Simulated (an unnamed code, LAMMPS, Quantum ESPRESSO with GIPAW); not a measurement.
# NMR parameters of a model of phosphosilicate glass, P6Si7O29, part 3 of 3

LAMMPS, the unnamed code and Quantum ESPRESSO with GIPAW; PBE.

So far. Step 3 (Electric field gradients): Valence density in the bc plane at fractional x = 0.864, with atoms of P and Si and O within 0.2 Å of it. It is the smooth field of the valence electrons, not physical close to the nuclei.

## Step 5: Magnetic response

Level of this step: DFT, PBE, plane-wave PAW (pslibrary 1.0.0 recipes), scalar-relativistic, GIPAW shieldings (Quantum ESPRESSO with GIPAW).

Linear response to a magnetic field of long wavelength gives the induced current, and from it the shielding tensor of every atom at once.

The input, nmr.in:

```
&inputgipaw
  job = 'nmr'
  prefix = 'x'
  tmp_dir = './tmp/'
  restart_mode = 'from_scratch'
  verbosity = 'low'
  q_gipaw = 0.01
  spline_ps = .true.
  conv_threshold = 1.0d-12
  use_nmr_macroscopic_shape = .false.
  pawproj(1) = .true.
  pawproj(2) = .true.
  pawproj(3) = .true.
/
```

Run with:

```bash
$ mpirun -np 4 gipaw.x -in nmr.in > nmr.out
```

The log of the run:

```text
[banner, memory and clock lines left out]
[a note of our patched build left out]

     Parallelizing q-star over 1 images

     IMPORTANT: XC functional enforced from input :
     Exchange-correlation= PBE
                           (   1   4   3   4   0   0   0)
     Any further DFT definition will be discarded
     Please, verify this is what you really want

     Check: negative core charge=   -0.000003
[...]
alpha_pv=     45.2077 eV

     spline_ps is .false., expect some extrapolation errors

     q-space interpolation up to    60.00 Rydberg

     GIPAW job: nmr
     NMR macroscopic correction: no
[...]
Computing the magnetic susceptibility     isolve=0    ethr=  0.1000E-11
     Starting from scratch
     k-point #    1 of     1      pool #  1

     End of magnetic susceptibility calculation

     f-sum rule (1st term):
          -219.8477          0.1656          0.1250
             0.1645       -219.8377          0.1239
             0.1149          0.1213       -219.7750

     f-sum rule (2nd term):
            -5.3106         -0.0091          0.0054
            -0.0086         -5.3073         -0.0028
             0.0049         -0.0012         -5.3061

     f-sum rule (should be  -225.0392):
          -225.1584          0.1566          0.1305
             0.1560       -225.1449          0.1211
             0.1198          0.1201       -225.0812

[... susceptibilities left out ...]
     Contributions to the NMR chemical shifts: -------------------------------

     Macroscopic shape contribution in ppm:                    0.00
             0.0000          0.0000          0.0000
             0.0000          0.0000          0.0000
             0.0000          0.0000          0.0000

     Core contribution in ppm:

     Atom  1  P   pos: (  0.472402  0.559921  0.643580)  core sigma:         908.79
     Atom  2  P   pos: (  0.897246  0.756306  0.052679)  core sigma:         908.79
     Atom  3  P   pos: (  0.698115  0.277296  0.104706)  core sigma:         908.79
     Atom  4  P   pos: (  0.820849  0.568780  0.551150)  core sigma:         908.79
     Atom  5  P   pos: (  1.018923  0.318092  0.686372)  core sigma:         908.79
     Atom  6  P   pos: (  0.216065  0.648623  0.216689)  core sigma:         908.79
     Atom  7  Si  pos: (  0.942645  0.904268  0.670705)  core sigma:         837.79
     Atom  8  Si  pos: (  0.238320  0.372754  0.445235)  core sigma:         837.79
     Atom  9  Si  pos: (  0.301595  0.882084  0.641140)  core sigma:         837.79
     Atom 10  Si  pos: (  0.234580  0.069695  0.293459)  core sigma:         837.79
     Atom 11  Si  pos: (  0.870590  0.057447  0.306433)  core sigma:         837.79
     Atom 12  Si  pos: (  0.473153  0.967025  0.018793)  core sigma:         837.79
     Atom 13  Si  pos: (  0.563176  0.602875  0.054537)  core sigma:         837.79
     Atom 14  O   pos: (  0.353683  0.592347  0.116151)  core sigma:         271.07
     Atom 15  O   pos: (  0.300210  0.259701  0.310943)  core sigma:         271.07
     Atom 16  O   pos: (  0.872407  0.566745  0.386701)  core sigma:         271.07
     Atom 17  O   pos: (  0.581769  0.159635  0.017139)  core sigma:         271.07
     Atom 18  O   pos: (  0.373162  0.421572  0.582135)  core sigma:         271.07
[...]
Atom 42  O   pos: (  0.856755  0.415966  0.654188)  core sigma:         271.07

     Bare contribution in ppm:

     Atom  1  P   pos: (  0.472402  0.559921  0.643580)  bare sigma:         -37.82
[...]
Atom  2  P   pos: (  0.897246  0.756306  0.052679)  bare sigma:         -38.01
[...]
Atom  3  P   pos: (  0.698115  0.277296  0.104706)  bare sigma:         -37.32
[...]
Atom  4  P   pos: (  0.820849  0.568780  0.551150)  bare sigma:         -36.95
[...]
Atom  5  P   pos: (  1.018923  0.318092  0.686372)  bare sigma:         -36.12
[...]
Atom 18  O   pos: (  0.373162  0.421572  0.582135)  Total sigma:         175.50
[...]
O      18    anisotropy:     84.80    eta:    0.1544
[...]
Atom 19  O   pos: (  0.091780  0.304420  0.546077)  Total sigma:         152.46
[...]
O      19    anisotropy:     86.04    eta:    0.1587
[...]
Atom 20  O   pos: (  0.374803  0.010050  0.775119)  Total sigma:         216.22
[...]
O      20    anisotropy:     84.13    eta:    0.1578
[...]
Atom 21  O   pos: (  0.729796  0.188404  0.269162)  Total sigma:         149.99
[...]
O      21    anisotropy:    111.61    eta:    0.3621
[...]
Atom 22  O   pos: (  0.042736  0.102750  0.295504)  Total sigma:         194.51
[...]
O      22    anisotropy:     71.94    eta:    0.2629
[...]
Atom 23  O   pos: (  0.628182  0.548424  0.550297)  Total sigma:         133.63
[...]
O      23    anisotropy:    122.71    eta:    0.1109
[...]
Atom 24  O   pos: (  0.126189  0.824159  0.685440)  Total sigma:         195.57
[...]
O      24    anisotropy:     90.47    eta:    0.3893
[...]
Atom 25  O   pos: (  0.304303  0.035230  0.476902)  Total sigma:         174.98
[...]
O      25    anisotropy:     90.83    eta:    0.7728
[...]
Atom 26  O   pos: (  0.806690  0.318632  0.966634)  Total sigma:         113.91
[...]
O      26    anisotropy:     80.23    eta:    0.4834
[...]
Atom 27  O   pos: (  0.185838  0.535595  0.356878)  Total sigma:         157.23
[...]
O      27    anisotropy:     85.64    eta:    0.2426
[...]
Atom 28  O   pos: (  0.843990  0.001916  0.486047)  Total sigma:         180.69
[...]
O      28    anisotropy:     96.32    eta:    0.6907
[...]
Atom 29  O   pos: (  0.124398  0.371652  0.838056)  Total sigma:         129.26
[...]
O      29    anisotropy:     75.71    eta:    0.3626
[...]
Atom 30  O   pos: (  0.224520  0.806564  0.295263)  Total sigma:         122.79
[...]
O      30    anisotropy:     91.06    eta:    0.5960
[...]
Atom 31  O   pos: (  0.963447  0.147246  0.708571)  Total sigma:         143.93
[...]
O      31    anisotropy:    108.67    eta:    0.2159
[...]
Atom 32  O   pos: (  0.398292  0.716293  0.595365)  Total sigma:         168.76
[...]
O      32    anisotropy:     92.93    eta:    0.1711
[...]
Atom 33  O   pos: (  0.857944  0.852679  0.202108)  Total sigma:         163.86
[...]
O      33    anisotropy:     77.69    eta:    0.3799
[...]
Atom 34  O   pos: (  0.493564  0.548803  0.821328)  Total sigma:         176.68
[...]
O      34    anisotropy:    100.34    eta:    0.0977
[...]
Atom 35  O   pos: (  0.550385  0.798156  0.072042)  Total sigma:         158.27
[...]
O      35    anisotropy:   -108.12    eta:    0.6349
[...]
Atom 36  O   pos: (  0.886697  0.885917  0.870211)  Total sigma:         129.10
[...]
O      36    anisotropy:    101.82    eta:    0.4829
[...]
Atom 37  O   pos: (  0.852481  0.712329  0.656313)  Total sigma:         127.26
[...]
O      37    anisotropy:    122.85    eta:    0.3704
[...]
Atom 38  O   pos: (  0.305288  0.054995  0.112268)  Total sigma:         179.54
[...]
O      38    anisotropy:     60.52    eta:    0.9951
[...]
Atom 39  O   pos: (  0.772632  0.630123  0.026833)  Total sigma:         127.82
[...]
O      39    anisotropy:    -91.58    eta:    0.8165
[...]
Atom 40  O   pos: (  0.594497  0.429171  0.149663)  Total sigma:         135.38
[...]
O      40    anisotropy:     97.58    eta:    0.3250
[...]
Atom 41  O   pos: (  0.060680  0.643996  0.107741)  Total sigma:         135.05
[...]
O      41    anisotropy:    105.28    eta:    0.2204
[...]
Atom 42  O   pos: (  0.856755  0.415966  0.654188)  Total sigma:         103.98
[...]
O      42    anisotropy:    102.21    eta:    0.2196
[...]
```

This build of gipaw.x prints that it isn't audited and that its numbers are no references by themselves.

The f-sum rule, a check on cutoff and mesh, is missed by at most 0.12 electrons on its diagonal, or 0.003 an atom. Its off-diagonal terms don't vanish on a single k-point.

## Step 6: NMR parameters atom by atom

To read the numbers as a spectroscopist would, each atom is sorted by its first and second neighbours.

To turn shieldings into shifts, lines fitted to measured solids are used. 17O: δ = (263.5 − σ) / 1.182, zero at liquid water, fitted to 7 measured sites in Al2O3, Li2SO4·H2O, MgO, Na2Si2O5 and SiO2, with a scatter of 5.0 ppm (standard error over the points kept). Those crystals were relaxed in atoms and cell by the unnamed code on the PAW set used for this model (soft_1). The σ that goes into the line is σ_iso plus the shape term of a spherical sample, 7.8 ppm here. Of the shifts, some of 17O (fitted from -8 to 109 ppm) lie beyond the fitted range, where the error can exceed the scatter.

The shieldings hold no macroscopic shape term. Neighbours count within bond cut-offs, each next neighbour once, also across a shared edge; Qn counts bridges to any network cation, and angles are those at anions between two network cations; modifiers count anions within a fixed reach (Li 2.6, Na and Ca 3.0, Sr 3.2, Ba 3.4, K 3.45 Å to O), and bonds to H stay out of an anion's mean; (×n) marks like atoms. Qn is a tetrahedron with n bridging anions; a number in brackets is a coordination number. C_Q is for 17O.

```csv
atom,surroundings,further,mean bond (Å),bridge angle (°),σ_iso (ppm),span (ppm),δ_iso (ppm),C_Q (MHz),η_Q
P1,Q4,"next 1 P, 3 Si",1.533,149,343.9,32.5,-,-,-
P2,Q4,"next 1 P, 3 Si",1.555,143,329.7,99.3,-,-,-
P3,Q3,next 3 Si,1.568,138,322.1,264.0,-,-,-
P4,Q3,"next 2 P, 1 Si",1.560,142,328.0,298.9,-,-,-
P5,Q3,"next 1 P, 2 Si",1.561,144,336.9,320.1,-,-,-
P6,Q4,"next 1 P, 3 Si",1.547,148,341.0,111.3,-,-,-
Si7,Si[5],"next 3 P, 2 Si",1.731,148,481.7,122.8,-,-,-
Si8,Q4,"next 3 P, 1 Si",1.630,138,437.3,115.2,-,-,-
Si9,Q4,"next 1 P, 3 Si",1.624,148,440.6,88.4,-,-,-
Si10,Si[5],"next 1 P, 4 Si",1.715,143,471.4,130.4,-,-,-
Si11,Q4,"next 2 P, 2 Si",1.640,143,441.7,76.3,-,-,-
Si12,Q4,"next 1 P, 3 Si",1.626,151,449.0,40.8,-,-,-
Si13,Si[5],"next 4 P, 1 Si",1.748,146,479.7,122.3,-,-,-
O14,bridging P-O-Si,-,1.691,151,128.7,-,107.5,-8.60,0.21
O15,bridging Si-O-Si,-,1.648,122,166.7,-,75.4,-5.21,0.65
O16,non-bridging P-O,-,1.464,-,126.8,-,109.1,-4.87,0.24
O17,bridging P-O-Si,-,1.617,155,165.5,-,76.4,-8.57,0.12
O18,bridging P-O-Si,-,1.611,143,175.5,-,67.9,-8.24,0.25
O19,bridging P-O-Si,-,1.613,142,152.5,-,87.4,-7.86,0.11
O20,bridging Si-O-Si,-,1.620,153,216.2,-,33.4,-6.46,0.07
O21,bridging P-O-Si,-,1.637,127,150.0,-,89.5,-7.62,0.41
O22,bridging Si-O-Si,-,1.626,147,194.5,-,51.8,-6.72,0.22
O23,bridging P-O-P,-,1.596,147,133.6,-,103.3,-9.33,0.25
O24,bridging Si-O-Si,-,1.631,143,195.6,-,50.9,-6.36,0.21
O25,bridging Si-O-Si,-,1.643,144,175.0,-,68.3,-6.33,0.31
O26,non-bridging P-O,-,1.464,-,113.9,-,120.0,-4.83,0.13
O27,bridging P-O-Si,-,1.593,146,157.2,-,83.4,-8.37,0.13
O28,bridging Si-O-Si,-,1.648,148,180.7,-,63.5,-7.18,0.39
O29,non-bridging P-O,-,1.466,-,129.3,-,107.0,-5.00,0.13
O30,bridging P-O-Si,-,1.678,156,122.8,-,112.5,-7.56,0.11
O31,bridging P-O-Si,-,1.644,158,143.9,-,94.6,-8.97,0.17
O32,bridging P-O-Si,-,1.601,151,168.8,-,73.6,-7.92,0.13
O33,bridging P-O-Si,-,1.616,150,163.9,-,77.8,-8.68,0.06
O34,bridging P-O-Si,-,1.613,157,176.7,-,66.9,-8.72,0.11
O35,bridging Si-O-Si,-,1.655,150,158.3,-,82.5,-7.43,0.45
O36,bridging P-O-Si,-,1.654,144,129.1,-,107.2,-8.56,0.17
O37,bridging P-O-Si,-,1.670,146,127.3,-,108.7,-8.10,0.15
O38,bridging Si-O-Si,-,1.625,146,179.5,-,64.5,-6.35,0.72
O39,bridging P-O-Si,-,1.666,139,127.8,-,108.3,-8.44,0.17
O40,bridging P-O-Si,-,1.655,132,135.4,-,101.9,-8.94,0.38
O41,bridging P-O-P,-,1.610,139,135.1,-,102.1,-9.94,0.26
O42,bridging P-O-P,-,1.613,132,104.0,-,128.4,-8.97,0.48
```

Gathered by surroundings (P_Q = |C_Q| (1 + η²/3)^½):

```csv
nucleus,surroundings,atoms,scale,mean (ppm),range (ppm),mean P_Q (MHz)
29Si,Q4,4,σ_iso,442.1,437.3 to 449.0,-
29Si,Si[5],3,σ_iso,477.6,471.4 to 481.7,-
31P,Q3,3,σ_iso,329.0,322.1 to 336.9,-
31P,Q4,3,σ_iso,338.2,329.7 to 343.9,-
17O,non-bridging P-O,3,δ_iso,112.1,107.0 to 120.0,4.93
17O,bridging P-O-P,3,δ_iso,111.3,102.1 to 128.4,9.59
17O,bridging P-O-Si,15,δ_iso,90.9,66.9 to 112.5,8.40
17O,bridging Si-O-Si,8,δ_iso,61.3,33.4 to 82.5,6.69
```

Simulated spectrum: 17O fast MAS, 20 T (115.5 MHz), central transition to second order, lines broadened by 8 ppm; rigid lattice, with dipolar and J couplings and satellite transitions left out.

δ (ppm), intensity and a bar:
```
    162.7       0.00 
    156.4       0.00 
    150.1       0.00 
    143.8       0.00 
    137.6       0.00 
    131.3       0.01 
    125.0       0.02 #
    118.7       0.09 ###
    112.4       0.18 #####
    106.2       0.33 ##########
     99.9       0.53 ################
     93.6       0.61 ##################
     93.1       0.61 ##################
     87.3       0.52 ################
     81.1       0.54 ################
     74.8       0.67 ####################
     68.5       0.76 #######################
     62.2       0.97 #############################
     59.6       1.00 ##############################
     55.9       0.97 #############################
     49.7       0.91 ###########################
     43.4       0.91 ###########################
     37.1       0.77 #######################
     30.8       0.62 ###################
     24.5       0.56 #################
     18.3       0.33 ##########
     12.0       0.20 ######
      5.7       0.14 ####
     -0.6       0.06 ##
     -6.9       0.03 #
    -13.1       0.01 
    -19.4       0.00 
    -25.7       0.00 
    -32.0       0.00 
    -38.3       0.00 
    -44.5       0.00 
    -50.8       0.00 
    -56.6       0.00
```

Well-separated maxima, weaker and overlapping ones left out (ppm: height): 93.1: 0.61, 59.6: 1.00.

## Step 7: Result

One setting is changed on the same model to see how far the values hang on it.

Mean and r.m.s. change of σ_iso (ppm) by element against the run above.

```csv
run,Si mean,Si r.m.s.,P mean,P r.m.s.,O mean,O r.m.s.
cutoff 45 Ry,+0.0,0.0,+0.0,0.0,-0.2,0.2
```

## Step 8: Summary of results

```yaml
non_bridging_anions_per_network_cation: 0.23
29si_in_q4: 4 atoms, mean σ_iso 442.1 ppm
29si_si_with_5_neighbours: 3 atoms, mean σ_iso 477.6 ppm
31p_in_q3: 3 atoms, mean σ_iso 329.0 ppm
31p_in_q4: 3 atoms, mean σ_iso 338.2 ppm
17o_non_bridging_p_o: 3 atoms, mean δ_iso 112.1 ppm, mean P_Q 4.93 MHz
17o_bridging_p_o_p: 3 atoms, mean δ_iso 111.3 ppm, mean P_Q 9.59 MHz
17o_bridging_p_o_si: 15 atoms, mean δ_iso 90.9 ppm, mean P_Q 8.40 MHz
17o_bridging_si_o_si: 8 atoms, mean δ_iso 61.3 ppm, mean P_Q 6.69 MHz
```

In words: The 42 atoms fall into 8 classes of surroundings; 29Si covers σ_iso 437.3 to 481.7 ppm over Q4 and Si[5]. The mean 31P shift (read from the shieldings) falls with the number of bridging anions, by 9 ppm per bridge from Q3 to Q4, the order on which Qn assignments rest. Non-bridging oxygens have smaller couplings than bridging ones (mean P_Q 4.9 against 8.0 MHz). Over the 15 sites of class bridging P-O-Si, δ_iso rises with the mean bond length, by 4.7 ppm for each 0.01 Å (correlation +0.90). The cell shrank by 2.6 % in volume. With cutoff 45 Ry the shieldings of O move most, by 0.2 ppm r.m.s. A cell this small, quenched at 20 K/ps, samples local units but gives no reliable shares of them. In tests on four oxide crystals this set-up gave field gradients 4 to 9 % above those of a second PAW code at oxygen, and 6 % below at Al in corundum. The response used a single k-point, (¼, ¼, ¼). In tests on three oxide cells of about 25 atoms that left errors of 1 to 3.5 ppm on Si and Al, under 1 ppm on B, Li and H and 5 to 12 ppm on O (r.m.s., against a shifted 2×2×2 mesh); other nuclei were not tested. Spans missed by up to 10 ppm on Si and Al and by tens of ppm on O, so none are given for anions.

[Banner, clock, file and message-heading lines were taken out of the pw.x and gipaw.x logs.]

[Logs are printed without paths, hosts, clocks, repeated set-up lines and the standing remarks that a program may print on its own settings, such as how far it seeks lower states.]

[Hosts, paths, dates, database ids (printed as entryN), source tags and the programs' standing remarks are cut or masked in the printed files.]

[Where a shifted k mesh is named, it is that of the shielding runs; field gradients and relaxations by the unnamed code can have run on the unshifted mesh.]

[This study's Quantum ESPRESSO runs used a patched development version (8.0dev).]
